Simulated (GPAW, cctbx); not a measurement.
## Bonding in CdGa2 as X-rays see it

Aim: compute the bonding part of the density of CdGa2, find which reflections carry it, and see how it biases an ordinary refinement.

The cell comes from substitution in a known structure type and wasn't matched to any measured phase. All numbers below are calculated.

## Step 1: Relax the structure

The density hangs on the geometry, so cell and atoms are relaxed first, with the symmetry held. The cutoff is set higher than for the density because stress converges slowly with plane waves.

Settings: GPAW 26.7.0, PBE, 570 eV, 4×4×4 k-points, Fermi–Dirac width 0.05 eV, BFGS to 0.03 eV/Å.

```text
cell
1.0
     4.252000000    0.000000000    0.000000000
     2.126000000   -3.499000000    3.479000000
     2.126000000   -3.499000000   -3.479000000
Cd Ga
2 4
Direct
0.750000000 0.203100000 0.296900000
0.250000000 0.796900000 0.703100000
0.932800000 0.408400000 0.726000000
0.567200000 0.774000000 0.091600000
0.067200000 0.591600000 0.274000000
0.432800000 0.226000000 0.908400000
```

```console
$ OMP_NUM_THREADS=1 mpirun -n 4 gpaw python run.py > gpaw.log
```

```text
BFGS:    0      -11.983538        2.266437
BFGS:    1      -12.174852        2.060244
BFGS:    2      -12.811141        1.241909
BFGS:    3      -13.128053        0.628321
...
BFGS:   32      -13.334464        0.043004
BFGS:   33      -13.335213        0.030762
BFGS:   34      -13.335414        0.010238
cell  4.7572 5.7028 5.7028  86.64 65.35 65.35
volume 126.546 A^3, largest force 0.007 eV/A, largest stress 0.04 GPa
```

The cell moved far, while the k-mesh and basis were chosen for the start, so the final shape may be somewhat biased.

After 34 steps the volume has changed by +22.2 % and the energy by -1.352 eV; the largest stress left is 0.04 GPa. It took 5.7 min on 4 cores of Arm Neoverse V1 (shared host), peak memory 1.3 GiB.

Relaxed structure: Imma (no. 74), a = 4.7572 Å, b = 6.7989 Å, c = 7.8252 Å, α = 90.00°, β = 90.00°, γ = 90.00°.

```csv
atom,mult.,x,y,z
Cd1,4,0,3/4,0.9419
Ga1,8,1/2,0.4444,0.8379
```

## Step 2: The all-electron density

X-rays see the whole electron density, so the PAW density is rebuilt with its core regions. Subtracting spherical free atoms from the same code cancels the cores and leaves the deformation density Δρ, the part due to bonding.

Settings: PBE, 450 eV, 5×5×5 k-points, Fermi–Dirac width 0.05 eV; primitive cell of 6 atoms.

```console
$ OMP_NUM_THREADS=1 mpirun -n 4 gpaw python run.py > gpaw.log
```

```text
|iter:   1|       0s |  -13.447061 | -0.65 |       |
|iter:   2|       2s |  -13.318758 | -2.51 | -1.20 |
|iter:   3|       4s |  -12.922164 | -1.49 | -1.24 |
...
|iter:   6|       8s |  -12.912916c| -5.15 | -3.11 |
|iter:   7|      10s |  -12.912917c| -6.75 | -3.72 |
|iter:   8|      12s |  -12.912918c| -7.44c| -4.14c|
```

```text
gpts.py:43: UserWarning: Initial realspace grid (24,28,28) inconsistent with symmetries.
gpts.py:43: UserWarning: Initial realspace grid (24,28,28) inconsistent with symmetries.
gpts.py:43: UserWarning: Initial realspace grid (24,28,28) inconsistent with symmetries.
gpts.py:43: UserWarning: Initial realspace grid (24,28,28) inconsistent with symmetries.
gpts.py:70: UserWarning: Using symmetrized grid: (28,28,28).
gpts.py:70: UserWarning: Using symmetrized grid: (28,28,28).
gpts.py:70: UserWarning: Using symmetrized grid: (28,28,28).
gpts.py:70: UserWarning: Using symmetrized grid: (28,28,28).
grid (56, 56, 56)  electrons 220.000  moved by bonding 0.842 e
deformation density beyond 0.5 A of the nuclei: max 0.057, min -0.057 e/A^3
atom        x       y       z   Voronoi charge  moment
Cd1    0.0581  0.1919  0.6919      0.201       0.00
Cd2    0.9419  0.8081  0.3081      0.201       0.00
Ga3    0.6621  0.3935  0.2823     -0.100       0.00
Ga4    0.6621  0.7823  0.8935     -0.100       0.00
Ga5    0.3379  0.6065  0.7177     -0.100       0.00
Ga6    0.3379  0.2177  0.1065     -0.100       0.00
mean inner potential of superposed free atoms 17.507 V
total magnetic moment 0.000 muB
```

Deformation density in a plane through the shortest contact of the Ga atom at the origin, in 0.01 e/Å³ (clipped at ±99); x from -1.6 to 4.2 Å, y from 2.4 down to -2.4 Å:

```text
  0  -2   .   .  -3  -1   0   0   0   0  -1  -3   .   .  -2   0
  0  -3  -3  -3  -1   0   0   0   0   0   0  -1  -3  -3  -3   0
  1   0   1   3   3   2   1   0   0   1   2   3   3   1   0   1
  1   2   4   6   4   2   1   1   1   1   2   4   6   4   2   1
  0   1   2   1  -1  -1   0   1   1   0  -1  -1   1   2   1   0
  0   0  -1  -3   .  -3  -1   3   3  -1  -3   .  -3  -1   0   0
  0  -1  -3   .   .   .  -2   3   3  -2   .   .   .  -3  -1   0
  0   0  -1  -3   .  -3  -1   3   3  -1  -3   .  -3  -1   0   0
  0   1   1  -1  -2  -2   0   2   2   0  -2  -2  -1   1   1   0
 -2   1   2   1   0   0   0   1   1   0   0   0   1   2   1  -2
 -4  -2   1   1   1   0   0   0   0   0   0   1   1   1  -2  -4
  2  -5  -1   0   0   0  -1  -2  -2  -1   0   0   0  -1  -5   2
  0  -5  -2   0   0  -2  -5  -4  -4  -5  -2   0   0  -2  -5   0
```

Atoms in or within 0.15 Å of the plane: Ga (0.0, 0.0), Ga (2.6, 0.0) Å. Dots mark points within about 0.45 Å of a nucleus; large values next to them are atomic features.

Ga gains most (-0.10 e) and Cd loses most (+0.20 e), as electronegativity suggests. Along the shortest contact from the Ga atom at the map's origin, Ga–Ga at 2.64 Å, Δρ is +0.04 e/Å³ at the midpoint: little piles up between the atoms. At the midpoints of other shortest contacts it is +0.02 (Cd–Ga, 3.02 Å) e/Å³. Point values carry grid noise of about 0.01 e/Å³. The run needed 8 iterations, 18 s.

## Step 3: Structure factors

The Fourier components of Δρ, added to those of the free atoms, give the static X-ray structure factors; the Mott–Bethe relation turns them into the Fourier components V of the potential that fast electrons feel.

```text
static structure factors of the conventional cell: F in electrons, V (Mott-Bethe) in volts
   h  k  l      d  |F| table  |F| free   |F| DFT   change   |V| free  |V| DFT  change %
   0  1  1  5.1323     2.984     2.936     3.225    0.289     0.403    0.265    -34.2
   1  0  1  4.0650    45.896    45.919    45.325   -0.594     1.003    1.181     17.7
   0  0  2  3.9126    29.572    29.567    29.110   -0.457     0.573    0.700     22.1
   0  2  0  3.3995     3.743     3.623     3.067   -0.555     0.317    0.200    -36.7
   1  1  2  2.7614   169.445   169.363   169.169   -0.194     4.754    4.780      0.6
   1  2  1  2.6077   228.378   228.186   227.831   -0.356     6.256    6.300      0.7
   0  2  2  2.5662   186.177   186.003   185.642   -0.361     5.070    5.113      0.8
   0  1  3  2.4353   131.434   131.272   131.090   -0.182     3.442    3.462      0.6
   2  0  0  2.3786   349.839   349.318   348.705   -0.613     9.291    9.354      0.7
   1  0  3  2.2872   262.884   262.374   261.638   -0.737     6.896    6.965      1.0
   0  3  1  2.1768   194.017   193.546   193.031   -0.515     4.967    5.011      0.9
   2  1  1  2.1581     2.650     2.573     2.536   -0.037     0.102    0.105      3.1
   2  0  2  2.0325    24.145    24.272    24.548    0.276     0.551    0.530     -3.7
   0  0  4  1.9563    93.669    93.254    92.814   -0.440     2.290    2.321      1.3
```

The largest X-ray change is -0.74 e on 103, 0.3 % of |F|. For electrons V goes as (Z − F)/g², so a change of F counts against Z − F, which is small at low angle and wherever the atoms' terms cancel: |V| of 020 moves by -36.7 % (0.32 to 0.20 V) against -15.3 % in |F|. The last three rows still change by up to 0.44 e; the table stops while the angles are still low. The tabulated Hartree–Fock atoms differ from the free DFT atoms by up to 0.52 e, so the choice of reference atom matters too.

## Step 4: Which functional?

The same geometry is run with other functionals, to see whether the bonding signal is larger than the spread between approximations. Free atoms are LDA for LDA and PBE otherwise; meta-GGAs and hybrids keep PBE cores. Any other changed setting is in the row's label.

| run | ΔF 103 (e) | ΔF 200 (e) | ΔF 101 (e) | q(Ga) (e) | moved (e) | time |
| --- | --- | --- | --- | --- | --- | --- |
| PBE | -0.737 | -0.613 | -0.594 | -0.100 | 0.842 | 18 s |
| LDA | -0.692 | -0.572 | -0.568 | -0.092 | 0.774 | 17 s |
| r2SCAN | -0.776 | -0.571 | -0.674 | -0.124 | 0.967 | 57 s |

At the base's settings ΔF(103) spans -0.776 to -0.692 e, a spread of 11 % of the PBE value; over the three listed reflections the spread is at most 18 %, so sign and size hold across the functionals. Times are from shared hosts.

## Step 5: What a spherical-atom refinement makes of it

Routine crystallography fits spherical atoms. To see the bias, intensities are simulated from tabulated atoms plus the DFT change ΔF, so that bonding alone can misfit (8088 reflections of the full sphere, merged to the counts below, to 0.4 Å, 0.5 % proportional noise plus counting noise, assumed isotropic U as listed, Δρ smeared by the mean U) and refined with cctbx over different ranges.

```csv
range,data,R1,GooF,U Cd1 (true 0.007),U Ga1 (true 0.0083),largest shift (Å),"Δρ max, min (e/Å³)"
all data,1146,0.0061,0.92,0.0070,0.0083,0.0001,"0.46, -0.44"
"low resolution, d > 0.84",140,0.0035,1.00,0.0070,0.0082,0.0002,"0.14, -0.17"
"high order, d < 0.75",954,0.0075,0.91,0.0070,0.0083,0.0001,"0.43, -0.41"
"occupancies free, d > 0.7",232,0.0036,0.97,0.0071,0.0083,0.0001,"0.17, -0.22"
```

With all data GooF is 0.92, so at this noise the bonding hardly shows; the top residual peak lies 1.77 Å from Ga and 1.77 Å from Ga. No U is off by more than 3 s.u. at low resolution. With Cd1 held at 1 and the scale free, the other occupancies refine to Ga1 0.999(0.001), within three s.u. of full.

## Step 6: Answer

Bonding moves 0.84 e in the primitive cell of CdGa2 and changes the structure factors of the conventional cell in the table above by at most 0.74 e (103, 0.3 %), and among reflections above 2 % of the strongest by up to 1.5 % (002). The shortest bond, Ga–Ga, has Δρ = +0.04 e/Å³ at its midpoint. At the base's settings ΔF(103) spans -0.776 to -0.692 e, a spread of 11 % of the PBE value; over the three listed reflections the spread is at most 18 %, so sign and size hold across the functionals. With all data GooF is 0.92, so at this noise the bonding hardly shows. Limits: static density, frozen cores, no spin–orbit coupling.

[Outputs are excerpts: Python notices, other lines and further rows are left out; steps that failed or that the build refused (PBEsol, TPSS) are not shown.]

[Logs are printed without paths, hosts, clocks, repeated set-up lines and the standing remarks that a program may print on its own settings, such as how far it seeks lower states.]
